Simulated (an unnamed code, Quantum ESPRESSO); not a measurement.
# Quantum ESPRESSO and the unnamed code on the carriers of Ba2SeS (invented, started as alpha-NaFeO2), part 2 of 4

How far can the band-edge numbers of Ba2SeS (invented, started as alpha-NaFeO2) be trusted? Compute them twice, with different programs.

Quantum ESPRESSO 7.5 and the unnamed code; DFT PBE, scalar-relativistic, plane waves, SG15 norm-conserving pseudopotentials (the session's first sound run).

So far. Step 2 (Ground state, Quantum ESPRESSO): At this level the gap is 2.08 eV on the k-mesh of the self-consistent run, which can miss the band edges.

### Step 3. Bands over the whole zone, Quantum ESPRESSO

A mesh of 12×12×12 points at fixed density shows where the extrema lie and feeds the interpolation.

nscf.in reads:

```
&control
  verbosity = 'high'
   calculation = 'nscf'
   prefix = 'x'
   outdir = './tmp'
   pseudo_dir = './pseudo'
/
&system
  nbnd = 26
   ibrav = 0
   nat = 4
   ntyp = 3
   ecutwfc = 60.0
   occupations = 'fixed'
/
&electrons
  diago_full_acc = .true.
  diago_thr_init = 1.0d-9
   conv_thr = 1.0d-12
   mixing_beta = 0.7
   electron_maxstep = 100
/
ATOMIC_SPECIES
 S      32.0600  S.upf
 Se     78.9710  Se.upf
 Ba    137.3270  Ba.upf
CELL_PARAMETERS angstrom
     2.311898131    1.334775008    7.556345925
    -2.311898131    1.334775008    7.556345925
     0.000000000   -2.669550017    7.556345925
ATOMIC_POSITIONS crystal
 S      0.000000000   0.000000000   0.000000000
 Se     0.500000000   0.500000000   0.500000000
 Ba     0.252774917   0.252774917   0.252774917
 Ba     0.747225083   0.747225083   0.747225083
K_POINTS automatic
 12 12 12 0 0 0
```

Launch:

```bash
> OMP_NUM_THREADS=1 mpirun -n 4 pw.x -nk 4 -in nscf.in > nscf.out
```

The log of the run:

```text
[banner, memory and clock lines left out]
Program PWSCF v.7.5

     Atomic positions and unit cell read from directory:
     ./tmp/x.save/

     Message from routine setup:
     using ibrav=0 with symmetry is DISCOURAGED, use correct ibrav instead

     G-vector sticks info

     bravais-lattice index     =            0
     lattice parameter (alat)  =      15.1443  a.u.
     unit-cell volume          =     944.1401 (a.u.)^3
     number of atoms/cell      =            4
     number of atomic types    =            3
     number of electrons       =        32.00
     number of Kohn-Sham states=           26
     kinetic-energy cutoff     =      60.0000  Ry
     charge density cutoff     =     240.0000  Ry
     Exchange-correlation= PBE
                           (   1   4   3   4   0   0   0)

     celldm(1)=  15.144344  celldm(2)=   0.000000  celldm(3)=   0.000000
     celldm(4)=   0.000000  celldm(5)=   0.000000  celldm(6)=   0.000000

     crystal axes: (cart. coord. in units of alat)
               a(1) = (   0.288481   0.166555   0.942888 )
               a(2) = (  -0.288481   0.166555   0.942888 )
               a(3) = (   0.000000  -0.333109   0.942888 )

     reciprocal axes: (cart. coord. in units 2 pi/alat)
               b(1) = (  1.733217  1.000673  0.353524 )
               b(2) = ( -1.733217  1.000673  0.353524 )
               b(3) = (  0.000000 -2.001346  0.353524 )

     PseudoPot. # 1 for S  read from file:
     ./pseudo/S.upf
     Pseudo is Norm-conserving, Zval =  6.0
     Using radial grid of  602 points,  4 beta functions with:
                l(1) =   0
                l(2) =   0
                l(3) =   1
                l(4) =   1

     PseudoPot. # 2 for Se read from file:
     ./pseudo/Se.upf
     Pseudo is Norm-conserving, Zval =  6.0
     Using radial grid of  602 points,  6 beta functions with:
                l(1) =   0
                l(2) =   0
                l(3) =   1
                l(4) =   1
                l(5) =   2
                l(6) =   2

     PseudoPot. # 3 for Ba read from file:
     ./pseudo/Ba.upf
     Pseudo is Norm-conserving, Zval = 10.0
     Using radial grid of  602 points,  8 beta functions with:
                l(1) =   0
                l(2) =   0
                l(3) =   1
                l(4) =   1
                l(5) =   2
                l(6) =   2
                l(7) =   3
                l(8) =   3

     atomic species   valence    mass     pseudopotential
     S                 6.00    32.06000     S ( 1.00)
     Se                6.00    78.97100     Se( 1.00)
     Ba               10.00   137.32700     Ba( 1.00)

     12 Sym. Ops., with inversion, found

   Cartesian axes

     site n.     atom                  positions (alat units)
         1        S      tau(   1) = (   0.0000000   0.0000000   0.0000000  )
         2        Se     tau(   2) = (   0.0000000  -0.0000000   1.4143324  )
         3        Ba     tau(   3) = (  -0.0000000  -0.0000000   0.7150155  )
         4        Ba     tau(   4) = (  -0.0000000  -0.0000000   2.1136494  )

   Crystallographic axes

     site n.     atom                  positions (cryst. coord.)
         1        S      tau(   1) = (  0.0000000  0.0000000  0.0000000  )
         2        Se     tau(   2) = (  0.5000000  0.5000000  0.5000000  )
         3        Ba     tau(   3) = (  0.2527749  0.2527749  0.2527749  )
         4        Ba     tau(   4) = (  0.7472251  0.7472251  0.7472251  )

     number of k points=   189
                       cart. coord. in units 2pi/alat
        k(    1) = (   0.0000000   0.0000000   0.0000000), wk =   0.0011574
        k(    2) = (   0.0000000  -0.1667789   0.0294603), wk =   0.0069444
        k(    3) = (   0.0000000  -0.3335577   0.0589206), wk =   0.0069444
        k(    4) = (   0.0000000  -0.5003366   0.0883809), wk =   0.0069444
        k(    5) = (   0.0000000  -0.6671155   0.1178412), wk =   0.0069444
        k(    6) = (   0.0000000  -0.8338943   0.1473015), wk =   0.0069444
        [...]

                       cryst. coord.
        k(    1) = (   0.0000000   0.0000000   0.0000000), wk =   0.0011574
        k(    2) = (   0.0000000   0.0000000   0.0833333), wk =   0.0069444
        k(    3) = (   0.0000000   0.0000000   0.1666667), wk =   0.0069444
        k(    4) = (   0.0000000   0.0000000   0.2500000), wk =   0.0069444
        k(    5) = (   0.0000000   0.0000000   0.3333333), wk =   0.0069444
        k(    6) = (   0.0000000   0.0000000   0.4166667), wk =   0.0069444
        [...]

     Dense  grid:    59255 G-vectors     FFT dimensions: (  75,  75,  75)

     The potential is recalculated from file :
     ./tmp/x.save/charge-density

     Starting wfcs are random

     Band Structure Calculation
     Davidson diagonalization with overlap

     Computing kpt #:     1  of    48 on this pool

     Computing kpt #:     2  of    48 on this pool

     Computing kpt #:     3  of    48 on this pool

     Computing kpt #:     4  of    48 on this pool

     Computing kpt #:     5  of    48 on this pool

     Computing kpt #:     6  of    48 on this pool

     Computing kpt #:     7  of    48 on this pool

     Computing kpt #:     8  of    48 on this pool

     Computing kpt #:     9  of    48 on this pool

     Computing kpt #:    10  of    48 on this pool

     Computing kpt #:    11  of    48 on this pool

     Computing kpt #:    12  of    48 on this pool

     Computing kpt #:    13  of    48 on this pool

     Computing kpt #:    14  of    48 on this pool

     Computing kpt #:    15  of    48 on this pool

     Computing kpt #:    16  of    48 on this pool
     c_bands:  1 eigenvalues not converged

[...]
c_bands:  1 eigenvalues not converged

[...]
Computing kpt #:    41  of    48 on this pool

     Computing kpt #:    42  of    48 on this pool

     Computing kpt #:    43  of    48 on this pool

     Computing kpt #:    44  of    48 on this pool

     Computing kpt #:    45  of    48 on this pool

     Computing kpt #:    46  of    48 on this pool

     Computing kpt #:    47  of    48 on this pool

     Computing kpt #:    48  of    48 on this pool
     c_bands:  1 eigenvalues not converged

     ethr =  1.00E-09,  avg # of iterations = 82.6

     End of band structure calculation

          k = 0.0000 0.0000 0.0000 (  7427 PWs)   bands (ev):

   -20.7347 -20.7009  -6.8074  -5.8561  -5.8561  -5.8256  -5.8250  -5.8250
    -5.0517  -3.9447   3.5880   4.4489   4.4489   5.4739   5.5223   5.5223
     8.7630   9.2552   9.2552   9.2607  10.1215  10.1215  10.6944  10.8853
    11.5257  11.5257

          k = 0.0000-0.1668 0.0295 (  7425 PWs)   bands (ev):

   -20.7327 -20.7001  -6.7770  -5.9405  -5.8812  -5.8613  -5.8304  -5.8282
    -4.9266  -3.9895   3.6655   4.4689   4.4941   5.2760   5.4289   5.4802
     8.9839   9.1721   9.3920   9.3920  10.1963  10.4005  10.4790  10.7720
    11.4342  11.7881

          k = 0.0000-0.3336 0.0589 (  7398 PWs)   bands (ev):

   -20.7271 -20.6980  -6.6921  -6.1530  -5.9494  -5.8754  -5.8451  -5.8382
    -4.6966  -4.0993   3.8525   4.5220   4.5684   4.8612   5.2880   5.3748
     8.9774   9.4046   9.7744   9.7754  10.1732  10.4142  10.5194  11.2133
    11.3003  11.9733

          k = 0.0000-0.5003 0.0884 (  7407 PWs)   bands (ev):

   -20.7190 -20.6954  -6.5752  -6.3431  -6.0412  -5.8943  -5.8653  -5.8563
    -4.5141  -4.2111   4.0523   4.3292   4.5907   4.8570   5.1130   5.2484
     8.7948   9.7475   9.9167  10.2911  10.3410  10.5313  10.7530  11.2894
    11.6202  12.3238

     [... levels at further points cut ...]
          k = 0.0000 0.0000-0.5303 (  7422 PWs)   bands (ev):

   -20.7220 -20.7138  -6.4549  -6.4454  -5.8465  -5.8465  -5.8347  -5.8347
    -4.4521  -4.2816   4.2728   4.4114   4.7119   4.7119   5.1137   5.1137
     9.3030   9.4749   9.9516   9.9516  10.1522  10.1522  10.5007  10.7303
    11.5457  11.5457

     highest occupied, lowest unoccupied level (ev):     5.5223    7.5986

     XML data file, pseudopotentials, collected wavefunctions
```

Hardware: 4 MPI ranks of AMD EPYC 9R14 (Zen 4), shared host.

Numbers from this step:

```yaml
gap_on_the_band_mesh: 2.076 eV
```

### Step 4. Effective masses, Quantum ESPRESSO

The curvature is taken from levels at small steps around each extremum, in 13 directions and at two step lengths.

bands.in, as its differences from nscf.in of step 3:

```diff
@@ -2,3 +2,3 @@
   verbosity = 'high'
-   calculation = 'nscf'
+   calculation = 'bands'
    prefix = 'x'
@@ -35,3 +35,12 @@
  Ba     0.747225083   0.747225083   0.747225083
-K_POINTS automatic
- 12 12 12 0 0 0
+K_POINTS crystal
+ 159
+   0.000000000 -0.500000000 -0.500000000 1
+   0.014718001 -0.514718001 -0.500000000 1
+   0.008497442 -0.491502558 -0.516994883 1
+   0.048105192 -0.451894808 -0.451894808 1
+   0.016415797 -0.504398599 -0.512017197 1
+   0.004398599 -0.516415797 -0.487982803 1
+   0.044422706 -0.476391690 -0.465984492 1
+  -0.023608310 -0.544422706 -0.534015508 1
+      [... 151 more points cut here ...]
```

Launch:

```bash
> OMP_NUM_THREADS=1 mpirun -n 4 pw.x -nk 4 -in bands.in > bands.out
```

The log of the run:

```text
[banner, memory and clock lines left out]
Program PWSCF v.7.5

     Atomic positions and unit cell read from directory:
     ./tmp/x.save/

     Message from routine setup:
     using ibrav=0 with symmetry is DISCOURAGED, use correct ibrav instead

     G-vector sticks info

     bravais-lattice index     =            0
     lattice parameter (alat)  =      15.1443  a.u.
     unit-cell volume          =     944.1401 (a.u.)^3
     number of atoms/cell      =            4
     number of atomic types    =            3
     number of electrons       =        32.00
     number of Kohn-Sham states=           26
     kinetic-energy cutoff     =      60.0000  Ry
     charge density cutoff     =     240.0000  Ry
     Exchange-correlation= PBE
                           (   1   4   3   4   0   0   0)

     celldm(1)=  15.144344  celldm(2)=   0.000000  celldm(3)=   0.000000
     celldm(4)=   0.000000  celldm(5)=   0.000000  celldm(6)=   0.000000

     crystal axes: (cart. coord. in units of alat)
               a(1) = (   0.288481   0.166555   0.942888 )
               a(2) = (  -0.288481   0.166555   0.942888 )
               a(3) = (   0.000000  -0.333109   0.942888 )

     reciprocal axes: (cart. coord. in units 2 pi/alat)
               b(1) = (  1.733217  1.000673  0.353524 )
               b(2) = ( -1.733217  1.000673  0.353524 )
               b(3) = (  0.000000 -2.001346  0.353524 )

     PseudoPot. # 1 for S  read from file:
     ./pseudo/S.upf
     Pseudo is Norm-conserving, Zval =  6.0
     Using radial grid of  602 points,  4 beta functions with:
                l(1) =   0
                l(2) =   0
                l(3) =   1
                l(4) =   1

     PseudoPot. # 2 for Se read from file:
     ./pseudo/Se.upf
     Pseudo is Norm-conserving, Zval =  6.0
     Using radial grid of  602 points,  6 beta functions with:
                l(1) =   0
                l(2) =   0
                l(3) =   1
                l(4) =   1
                l(5) =   2
                l(6) =   2

     PseudoPot. # 3 for Ba read from file:
     ./pseudo/Ba.upf
     Pseudo is Norm-conserving, Zval = 10.0
     Using radial grid of  602 points,  8 beta functions with:
                l(1) =   0
                l(2) =   0
                l(3) =   1
                l(4) =   1
                l(5) =   2
                l(6) =   2
                l(7) =   3
                l(8) =   3

     atomic species   valence    mass     pseudopotential
     S                 6.00    32.06000     S ( 1.00)
     Se                6.00    78.97100     Se( 1.00)
     Ba               10.00   137.32700     Ba( 1.00)

     12 Sym. Ops., with inversion, found

   Cartesian axes

     site n.     atom                  positions (alat units)
         1        S      tau(   1) = (   0.0000000   0.0000000   0.0000000  )
         2        Se     tau(   2) = (   0.0000000  -0.0000000   1.4143324  )
         3        Ba     tau(   3) = (  -0.0000000  -0.0000000   0.7150155  )
         4        Ba     tau(   4) = (  -0.0000000  -0.0000000   2.1136494  )

   Crystallographic axes

     site n.     atom                  positions (cryst. coord.)
         1        S      tau(   1) = (  0.0000000  0.0000000  0.0000000  )
         2        Se     tau(   2) = (  0.5000000  0.5000000  0.5000000  )
         3        Ba     tau(   3) = (  0.2527749  0.2527749  0.2527749  )
         4        Ba     tau(   4) = (  0.7472251  0.7472251  0.7472251  )

     number of k points=   159
                       cart. coord. in units 2pi/alat
        k(    1) = (   0.8666084   0.5003366  -0.3535237), wk =   0.0125786
        k(    2) = (   0.9176274   0.5003366  -0.3535237), wk =   0.0125786
        k(    3) = (   0.8666084   0.5513556  -0.3535237), wk =   0.0125786
        k(    4) = (   0.8666084   0.5003366  -0.3025047), wk =   0.0125786
        k(    5) = (   0.9026843   0.5364125  -0.3535237), wk =   0.0125786
        k(    6) = (   0.9026843   0.4642607  -0.3535237), wk =   0.0125786
        [...]

                       cryst. coord.
        k(    1) = (  -0.0000000  -0.5000000  -0.5000000), wk =   0.0125786
        k(    2) = (   0.0147180  -0.5147180  -0.5000000), wk =   0.0125786
        k(    3) = (   0.0084974  -0.4915026  -0.5169949), wk =   0.0125786
        k(    4) = (   0.0481052  -0.4518948  -0.4518948), wk =   0.0125786
        k(    5) = (   0.0164158  -0.5043986  -0.5120172), wk =   0.0125786
        k(    6) = (   0.0043986  -0.5164158  -0.4879828), wk =   0.0125786
        [...]

     Dense  grid:    59255 G-vectors     FFT dimensions: (  75,  75,  75)

     The potential is recalculated from file :
     ./tmp/x.save/charge-density

     Starting wfcs are random

     Band Structure Calculation
     Davidson diagonalization with overlap

     Computing kpt #:     1  of    40 on this pool

     Computing kpt #:     2  of    40 on this pool

     Computing kpt #:     3  of    40 on this pool

     Computing kpt #:     4  of    40 on this pool

     Computing kpt #:     5  of    40 on this pool

     Computing kpt #:     6  of    40 on this pool

     Computing kpt #:     7  of    40 on this pool

     Computing kpt #:     8  of    40 on this pool

     Computing kpt #:     9  of    40 on this pool

     Computing kpt #:    10  of    40 on this pool

     Computing kpt #:    11  of    40 on this pool

     Computing kpt #:    12  of    40 on this pool

     Computing kpt #:    13  of    40 on this pool

     Computing kpt #:    14  of    40 on this pool

     Computing kpt #:    15  of    40 on this pool

     Computing kpt #:    16  of    40 on this pool

[...]
Computing kpt #:    33  of    40 on this pool

     Computing kpt #:    34  of    40 on this pool

     Computing kpt #:    35  of    40 on this pool

     Computing kpt #:    36  of    40 on this pool

     Computing kpt #:    37  of    40 on this pool

     Computing kpt #:    38  of    40 on this pool

     Computing kpt #:    39  of    40 on this pool

     Computing kpt #:    40  of    40 on this pool

     ethr =  1.00E-09,  avg # of iterations = 83.4

     End of band structure calculation

          k = 0.8666 0.5003-0.3535 (  7400 PWs)   bands (ev):

   -20.7016 -20.6915  -6.8052  -6.2161  -5.9807  -5.9791  -5.8552  -5.8542
    -4.9562  -3.9402   3.5882   4.4593   4.4762   4.8792   5.3120   5.3440
     7.5986  10.6678  10.9011  11.1336  11.1809  11.5188  11.5194  12.5683
    12.5963  12.6602

          k = 0.9176 0.5003-0.3535 (  7420 PWs)   bands (ev):

   -20.7017 -20.6916  -6.8019  -6.2177  -5.9832  -5.9799  -5.8556  -5.8546
    -4.9476  -3.9443   3.5957   4.4620   4.4810   4.8728   5.3054   5.3381
     7.6102  10.5942  10.9578  11.1325  11.1880  11.4914  11.5118  12.5430
    12.5826  12.6681

          k = 0.8666 0.5514-0.3535 (  7421 PWs)   bands (ev):

   -20.7015 -20.6915  -6.8022  -6.2160  -5.9874  -5.9789  -5.8558  -5.8557
    -4.9470  -3.9444   3.5956   4.4626   4.4796   4.8770   5.3044   5.3312
     7.6149  10.6234  10.9153  11.1436  11.1968  11.5085  11.5337  12.5357
    12.5684  12.6595

          k = 0.8666 0.5003-0.3025 (  7418 PWs)   bands (ev):

   -20.7015 -20.6915  -6.8023  -6.2168  -5.9847  -5.9801  -5.8569  -5.8550
    -4.9473  -3.9445   3.5956   4.4632   4.4789   4.8747   5.3009   5.3389
     7.6124  10.6330  10.8971  11.1446  11.1908  11.5237  11.5271  12.5314
    12.5852  12.6670

     [... levels at further points cut ...]
          k = 0.9255 0.4414-0.4124 (  7427 PWs)   bands (ev):

   -20.7014 -20.6915  -6.7937  -6.2128  -6.0071  -5.9829  -5.8627  -5.8558
    -4.9197  -3.9567   3.6171   4.4723   4.4894   4.8778   5.2586   5.3060
     7.6708  10.5460  10.8969  11.1669  11.2887  11.4426  11.6290  12.3582
    12.5794  12.6443

     XML data file, pseudopotentials, collected wavefunctions
```

Numbers from this step:

* gap: 2.076 eV
* least direct gap at the extrema: 2.255 eV

Principal masses from central differences at 0.008 and 0.03 1/Å; none where several bands meet, where no mass tensor could be fitted or where the gap at the point is too small for a parabola; 0.04 and 0.08 1/Å away from Γ, extrapolated to zero step, since the plane-wave count jumps with k. Band extrema:

| band | point | k1 | k2 | k3 | valleys in the zone | degeneracy | E - E_VBM (eV) | direct gap there (eV) | m1 (m_e) | m2 (m_e) | m3 (m_e) | DOS mass of one valley (m_e) | conductivity mass (m_e) | non-parabolicity (1/eV) |
| --- | --- | --- | --- | --- | --- | --- | --- | --- | --- | --- | --- | --- | --- | --- |
| conduction | F | 0 | -0.5 | -0.5 | 3 | 1 | 2.076 | 2.255 | 0.325 | 0.329 | 1.31 | 0.519 | 0.436 | - |
| valence | Γ | 0 | 0 | 0 | 1 | 2 | 0 | 3.241 | - | - | - | - | - | - |
| valence | F | 0 | -0.5 | -0.5 | 3 | 1 | -0.1782 | 2.255 | 0.36 | 0.851 | 12 | 1.54 | 0.744 | - |

Cartesian directions of the cell. Directional masses, by row:

| band | point | branch from the edge | offset from the edge (eV) | m along 100 (m_e) | m along 010 (m_e) | m along 001 (m_e) | m along 110 (m_e) | m along 101 (m_e) | m along 011 (m_e) | m along 111 (m_e) |
| --- | --- | --- | --- | --- | --- | --- | --- | --- | --- | --- |
| conduction | F | 1 | 0 | 0.523 | 0.372 | 0.439 | 0.614 | 0.857 | 0.513 | 1.15 |
| valence | Γ | 1 | 0 | 1.22 | 1.19 | 0.817 | 1.21 | 1.24 | 0.622 | 1.9 |
| valence | Γ | 2 | 0 | 0.292 | 0.292 | 0.817 | 0.292 | 0.395 | 0.576 | 0.321 |
| valence | Γ | 3 | 0.0483 | 0.766 | 0.763 | 0.333 | 0.764 | 0.463 | 0.464 | 0.533 |
| valence | F | 1 | 0 | 0.982 | 0.453 | 1.18 | 1.66 | 2.12 | 0.804 | 5.09 |
| valence | F | 2 | 0.032 | 0.939 | 0.849 | 0.545 | 0.995 | 2.73 | 1.12 | 7 |

The refined gap is 2.076 eV, within a few meV of the value on the ground-state mesh. Spin–orbit coupling is left out, and with these heavy atoms it can move the edges and change the masses.

(Continued in part 3 of 4.)

[Launcher and loader lines and one remark on files are left out of these logs.]

[Logs are printed without paths, hosts, clocks, repeated set-up lines and the standing remarks that a program may print on its own settings, such as how far it seeks lower states.]

[Hosts, paths, dates, database ids (printed as entryN), source tags and the programs' standing remarks are cut or masked in the printed files.]
